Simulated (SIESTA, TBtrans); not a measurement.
# 7 layers of VN(001) between V(100) leads (relaxed at zero bias, lead layers held): electron transport, part 2 of 3

A study of how the conductance of 7 layers of VN(001) between V(100) leads (relaxed at zero bias, lead layers held) changes with the level of theory. The current runs along the third cell vector; the first and last atoms are layers of the leads.

SIESTA 5.4.2 and TBtrans 5.4.2; PBE, numerical atomic orbitals (DZP), PseudoDojo norm-conserving files converted to PSML; other levels are named step by step (the session's first sound run).

So far. Step 2 (Relaxation with the leads held): The path lists 7 of the run's 8 geometries; the energy of the last one is missing from the table. From the first geometry to the last the energy changes by -0.408 eV. Step 3 (Bulk run of the lead): SIESTA lists orbital radii in bohr. The longest on the lead's atoms, 7.34 bohr, is 3.88 Å, so two such orbitals overlap up to 7.77 Å; the nearest atoms of layers two apart are 10.68 Å apart.

## Step 4: The junction at zero bias, case PBE, DZP, periodic

This step: PBE, numerical atomic orbitals (DZP), PseudoDojo norm-conserving files converted to PSML; periodic run of the junction (SIESTA 5.4.2).

System of this step: 7 layers of VN(001) between V(100) leads as built, then relaxed. The cell holds 31 atoms: 24 V and 7 N. Cell: a = 2.990 Å, b = 2.990 Å, c = 40.300 Å, α = 90.0°, β = 90.0°, γ = 90.0°. Regions: left electrode layer, 6 atoms (6 V); scattering region, 19 atoms (12 V and 7 N); right electrode layer, 6 atoms (6 V). The structure's axis is c.

The junction runs as a periodic cell, and its Hamiltonian is saved for the transmission.

File DEV.fdf:

```
SystemLabel DEV
NumberOfAtoms 31
NumberOfSpecies 2
%block ChemicalSpeciesLabel
  1 23 V
  2 7 N
%endblock ChemicalSpeciesLabel
LatticeConstant 1.0 Ang
%block LatticeVectors
  2.990000 0.000000 0.000000
  0.000000 2.990000 0.000000
  0.000000 0.000000 40.300000
%endblock LatticeVectors
AtomicCoordinatesFormat Ang
%block AtomicCoordinatesAndAtomicSpecies
  0.000000 0.000000 0.747500 1
  1.495000 1.495000 2.242500 1
  0.000000 0.000000 3.737500 1
  1.495000 1.495000 5.232500 1
  0.000000 0.000000 6.727500 1
  1.495000 1.495000 8.222500 1
  -0.000000 -0.000000 9.785205 1
  1.495000 1.495000 11.279685 1
  1.495000 1.495000 13.193313 2
  -0.000000 -0.000000 13.304201 1
  0.000000 0.000000 15.301604 2
  1.495000 1.495000 15.218369 1
  1.495000 1.495000 17.323647 2
  0.000000 -0.000000 17.404084 1
  0.000000 -0.000000 19.396536 2
  1.495000 1.495000 19.397782 1
  1.495000 1.495000 21.477837 2
  0.000000 -0.000000 21.386274 1
  0.000000 -0.000000 23.501179 2
  1.495000 1.495000 23.589251 1
  1.495000 1.495000 25.607421 2
  -0.000000 -0.000000 25.503210 1
  1.495000 1.495000 27.521042 1
  0.000000 -0.000000 28.995553 1
  1.495000 1.495000 30.523693 1
  0.000000 0.000000 32.077500 1
  1.495000 1.495000 33.572500 1
  0.000000 0.000000 35.067500 1
  1.495000 1.495000 36.562500 1
  0.000000 0.000000 38.057500 1
  1.495000 1.495000 39.552500 1
%endblock AtomicCoordinatesAndAtomicSpecies
XC.Functional GGA
XC.Authors PBE
PAO.BasisSize DZP
PAO.EnergyShift 0.01 Ry
PAO.SplitNorm 0.15
Mesh.Cutoff 300 Ry
ElectronicTemperature 300 K
Spin non-polarized
MaxSCFIterations 200
SCF.MustConverge true
SCF.DM.Tolerance 0.0001
SCF.H.Tolerance 0.001 eV
SCF.Mixer.Method Pulay
SCF.Mixer.Weight 0.05
SCF.Mixer.History 10
WriteMullikenPop 1
%block kgrid.MonkhorstPack
  10 0 0 0.0
  0 10 0 0.0
  0 0 2 0.0
%endblock kgrid.MonkhorstPack
%block TS.Elecs
  Left
  Right
%endblock TS.Elecs
%block TS.Elec.Left
  HS ELEC.TSHS
  DM-init bulk
  chemical-potential Left
  semi-inf-direction -A3
  electrode-position 1
  bulk true
  Eta 0.0001 eV
  Out-of-core false
  tbt.Out-of-core false
%endblock TS.Elec.Left
%block TS.Elec.Right
  HS ELEC.TSHS
  DM-init bulk
  chemical-potential Right
  semi-inf-direction +A3
  electrode-position end -1
  bulk true
  Eta 0.0001 eV
  Out-of-core false
  tbt.Out-of-core false
%endblock TS.Elec.Right
%block TS.ChemPots
  Left
  Right
%endblock TS.ChemPots
%block TS.ChemPot.Left
  mu V/2
  contour.eq
    begin
      C-Left
      T-Left
    end
%endblock TS.ChemPot.Left
%block TS.Contour.C-Left
  part circle
  from -90.0 eV + V/2 to -10 kT + V/2
  points 40
  method g-legendre
%endblock TS.Contour.C-Left
%block TS.Contour.T-Left
  part tail
  from prev to inf
  points 10
  method g-fermi
%endblock TS.Contour.T-Left
%block TS.ChemPot.Right
  mu -V/2
  contour.eq
    begin
      C-Right
      T-Right
    end
%endblock TS.ChemPot.Right
%block TS.Contour.C-Right
  part circle
  from -90.0 eV - V/2 to -10 kT - V/2
  points 40
  method g-legendre
%endblock TS.Contour.C-Right
%block TS.Contour.T-Right
  part tail
  from prev to inf
  points 10
  method g-fermi
%endblock TS.Contour.T-Right
TS.Elecs.Neglect.Principal true
TS.Contours.Eq.Pole 2.5 eV
%block TS.Contours.nEq
  neq
%endblock TS.Contours.nEq
%block TS.Contour.nEq.neq
  part line
  from -|V|/2 - 5 kT to |V|/2 + 5 kT
  delta 0.02 eV
  method mid-rule
%endblock TS.Contour.nEq.neq
Diag.ParallelOverK true
SaveElectrostaticPotential true
DM.UseSaveDM true
SolutionMethod diagon
TS.HS.Save true
```

Started as:

```sh
OMP_NUM_THREADS=1 mpirun -n 4 siesta DEV.fdf > periodic.scf0.out
```

What it wrote:

```text
[set-up: chosen lines alone; mixer, timer, moment and ruler lines and repeats of a warning are left out throughout]
                           *  WELCOME TO SIESTA  *
reinit: Reading from file DEV.fdf
reinit: System Label: DEV
Semicore shell(s) with  8 electrons included in the valence for V
# WARNING: This information might be incomplete!
siesta: System type = bulk
initatomlists: Number of atoms, orbitals, and projectors:     31   547   488
redata: Spin configuration                          = none
redata: Mesh Cutoff                                 =   300.0000 Ry
redata: Max. number of SCF Iter                     =      200
Total number of electrons:   347.000000
siesta: k-grid: Number of k-points = 116
Attempting to read DM from file... Failed...
InitMesh: MESH = 32 x 32 x 432 = 442368
InitMesh: Mesh cutoff (required, used) =   300.000   316.563 Ry
[...]
iscf     Eharris(eV)        E_KS(eV)     FreeEng(eV)     dDmax    Ef(eV) dHmax(eV)
   scf:    1   -38124.619692   -46231.969918   -46232.002920  1.781496 -4.529183599.925548
   scf:    2   803531.964247   213550.812022   213550.797174 11.571169-14.188474**********
   scf:    3  -114489.577522   -20164.953557   -20165.017588 11.523526 -4.388780**********
   scf:    4   -45437.857565   -34544.131468   -34544.238088  1.177643 -4.395982**********
   scf:    5    -7017.796589   -21749.336518   -21749.430672  0.590283 -4.404484**********
   scf:    6   -31688.011189   -26871.775939   -26871.871198  0.229435 -4.407792**********
   scf:    7   -57811.394239   -47941.647911   -47941.745061  1.153842 -4.547275439.263809
   scf:    8   -50701.088856   -49676.925158   -49677.010886  0.320139 -4.713442207.367307
   scf:    9   -43448.537882   -48451.895102   -48451.946967  0.634527 -5.113096399.116706
   scf:   10   -35545.343085   -42989.279745   -42989.335687  0.397460 -5.365688791.992618
   scf:   11   -38394.770208   -40775.042178   -40775.105003  0.134267 -5.528478914.965178
   scf:   12   -52211.738406   -47730.922459   -47730.970649  0.425171 -5.539890482.327931
   scf:   13   -47242.438127   -47491.207160   -47491.256449  0.061920 -5.571987499.805553
   scf:   14   -48933.797599   -50050.318533   -50050.420202  0.536150 -5.578183111.035182
   scf:   15   -45387.736162   -48787.064274   -48787.121674  0.470707 -5.596376361.685570
   scf:   16   -50555.147446   -49893.883560   -49893.955817  0.279807 -5.632874154.905469
   scf:   17   -50143.073680   -50169.585312   -50169.684911  0.173725 -5.755384 13.855788
   scf:   18   -50042.791072   -50124.273456   -50124.370060  0.062920 -5.804709 71.065969
   scf:   19   -50182.316506   -50171.829271   -50171.925652  0.093434 -5.749385  9.559153
   scf:   20   -50171.956176   -50171.997008   -50172.092193  0.012532 -5.734075  8.800147
   scf:   21   -50039.895366   -50132.116302   -50132.203612  0.100116 -5.793286 62.296498
   scf:   22   -50163.232888   -50172.744612   -50172.841713  0.086811 -5.808820  6.987170
   scf:   23   -50168.798319   -50172.350385   -50172.446212  0.029459 -5.891675 10.507187
   scf:   24   -50165.547656   -50171.798517   -50171.896864  0.029138 -5.911757 12.993470
[... further lines left out ...]
   scf:   31   -50173.532732   -50173.531804   -50173.629143  0.001626 -5.925210  0.986686
   scf:   32   -50173.539047   -50173.535790   -50173.633118  0.000495 -5.924633  0.784974
   scf:   33   -50173.544414   -50173.540961   -50173.638304  0.002367 -5.927928  0.407223
   scf:   34   -50173.543134   -50173.542380   -50173.639721  0.001255 -5.928973  0.187024
   scf:   35   -50173.542492   -50173.542525   -50173.639878  0.000494 -5.929102  0.162723
   scf:   36   -50173.542655   -50173.542830   -50173.640186  0.001339 -5.930975  0.061727
   scf:   37   -50173.542783   -50173.542847   -50173.640204  0.000476 -5.930364  0.027055
   scf:   38   -50173.542875   -50173.542864   -50173.640225  0.000144 -5.930679  0.012589
   scf:   39   -50173.542872   -50173.542869   -50173.640240  0.000202 -5.931056  0.018390
   scf:   40   -50173.542873   -50173.542873   -50173.640251  0.000201 -5.931386  0.017144
   scf:   41   -50173.542882   -50173.542878   -50173.640263  0.000174 -5.931631  0.008788
   scf:   42   -50173.542881   -50173.542880   -50173.640268  0.000069 -5.931668  0.012023
   scf:   43   -50173.542882   -50173.542882   -50173.640274  0.000125 -5.931794  0.005517
   scf:   44   -50173.542883   -50173.542883   -50173.640280  0.000123 -5.931853  0.004720
   scf:   45   -50173.542885   -50173.542884   -50173.640282  0.000048 -5.931842  0.004059
   scf:   46   -50173.542879   -50173.542882   -50173.640284  0.000073 -5.931955  0.004964
   scf:   47   -50173.542883   -50173.542883   -50173.640285  0.000037 -5.931919  0.002576
   scf:   48   -50173.542878   -50173.542880   -50173.640289  0.000174 -5.931991  0.003910
   scf:   49   -50173.542884   -50173.542882   -50173.640290  0.000091 -5.931837  0.003161
   scf:   50   -50173.542880   -50173.542881   -50173.640292  0.000087 -5.931834  0.002731
   scf:   51   -50173.542877   -50173.542879   -50173.640293  0.000091 -5.931883  0.002020
   scf:   52   -50173.542876   -50173.542878   -50173.640293  0.000036 -5.931925  0.002138
   scf:   53   -50173.542876   -50173.542877   -50173.640293  0.000040 -5.931928  0.002459
   scf:   54   -50173.542873   -50173.542875   -50173.640294  0.000058 -5.931984  0.000811
SCF Convergence by DM+H criterion
max |DM_out - DM_in|         :     0.0000575540
max |H_out - H_in|      (eV) :     0.0008107466
SCF cycle converged after 54 iterations
[...]
siesta: E_KS(eV) =           -50173.5429
[...]
Max    0.518769    constrained
[...]
siesta: Final energy (eV):
siesta:  Band Struct. =  -11216.363209
siesta:       Kinetic =   21253.915453
siesta:       Hartree =    9755.530337
siesta:         Edftu =       0.000000
siesta:       Eso     =       0.000000
siesta:    Ext. field =       0.000000
siesta:         Exch. =   -7549.810755
siesta:         Corr. =    -507.278868
siesta:     Bulk bias =       0.000000
siesta:   Exch.-corr. =   -8057.089623
siesta:  Ion-electron =  -43791.111953
siesta:       Ion-ion =  -29334.787090
siesta:       Ekinion =       0.000000
siesta: D3 dispersion =       0.000000
siesta:         Total =  -50173.542875
siesta:         Fermi =      -5.931984
siesta: Atomic forces (eV/Ang):
siesta:      1    0.000000    0.000000    0.002445
siesta:      2   -0.000000   -0.000000   -0.003513
siesta:      3    0.000000   -0.000000   -0.010771
siesta:      4   -0.000000   -0.000000    0.041790
siesta:      5   -0.000000   -0.000000    0.019839
siesta:      6    0.000000    0.000000    0.518769
siesta:      7   -0.000000   -0.000000   -0.075369
siesta:      8    0.000000    0.000000   -0.063321
siesta:      9   -0.000000    0.000000   -0.171331
siesta:     10   -0.000000   -0.000000    0.107840
siesta:     11   -0.000000   -0.000000   -0.031934
siesta:     12   -0.000000   -0.000000   -0.075380
siesta:     13   -0.000000   -0.000000   -0.148082
siesta:     14   -0.000000   -0.000000    0.228093
siesta:     15    0.000000    0.000000   -0.008785
siesta:     16   -0.000000   -0.000000    0.027922
siesta:     17   -0.000000   -0.000000    0.136885
siesta:     18   -0.000000    0.000000   -0.207357
siesta:     19    0.000000   -0.000000   -0.002443
siesta:     20    0.000000   -0.000000    0.025004
siesta:     21    0.000000   -0.000000    0.191145
siesta:     22   -0.000000    0.000000   -0.130437
siesta:     23   -0.000000    0.000000   -0.015966
siesta:     24    0.000000    0.000000    0.071910
siesta:     25   -0.000000    0.000000   -0.106208
siesta:     26   -0.000000   -0.000000   -0.215442
siesta:     27   -0.000000   -0.000000   -0.100037
siesta:     28   -0.000000   -0.000000   -0.035077
siesta:     29   -0.000000   -0.000000    0.020543
siesta:     30    0.000000   -0.000000    0.008615
siesta:     31    0.000000   -0.000000   -0.005512
siesta: ----------------------------------------
siesta:    Tot   -0.000000   -0.000000   -0.006166
[...]
WARNING: BASIS_ENTHALPY and BASIS_HARRIS_ENTHALPY files are deprecated. They will be removed in future releases.
[...]
Mulliken Atomic Populations:
Atom #   charge [q] valence [e]  Species
     1    -0.000264   13.000264  V
     2     0.000374   12.999626  V
     3     0.000927   12.999073  V
     4     0.001039   12.998961  V
     5    -0.005787   13.005787  V
     6     0.006850   12.993150  V
     7    -0.016721   13.016721  V
     8     0.198653   12.801347  V
     9    -0.853663    5.853663  N
    10     0.662709   12.337291  V
    11    -0.821156    5.821156  N
    12     0.828259   12.171741  V
    13    -0.832496    5.832496  N
    14     0.840572   12.159428  V
    15    -0.841869    5.841869  N
    16     0.821270   12.178730  V
    17    -0.830850    5.830850  N
    18     0.839274   12.160726  V
    19    -0.819375    5.819375  N
    20     0.828412   12.171588  V
    21    -0.853937    5.853937  N
    22     0.662843   12.337157  V
    23     0.202285   12.797715  V
    24    -0.022729   13.022729  V
    25     0.006492   12.993508  V
    26    -0.003564   13.003564  V
    27     0.002428   12.997572  V
    28    -0.001752   13.001752  V
    29     0.001147   12.998853  V
    30    -0.000323   13.000323  V
    31     0.000952   12.999048  V
--------------------
 Total    -0.000000
[...]
Job completed
Job completed
```

It took 17 min on 4 MPI ranks of Arm Neoverse V2, shared host; peak memory 1.4 GiB.

Numbers from this step:

```
free energy  : -50173.6403 eV
Fermi energy : -5.932 eV
orbitals     : 547
lead step    : 0.01819 eV
```

This run is periodic; the leads' self-energies come in only at the next step. Counted from each run's Fermi level, the end layer's on-site energies lie 0.018 eV from those of the bulk electrode, a small step on average.

(Part 2 of 3 ends here.)

[Logs are printed without paths, hosts, clocks, repeated set-up lines and the standing remarks that a program may print on its own settings, such as how far it seeks lower states.]

[Hosts, paths, dates, database ids (printed as entryN), source tags and the programs' standing remarks are cut or masked in the printed files.]

[The hand estimate by Mott's formula is printed only where it lies within 25 % of the full integral.]
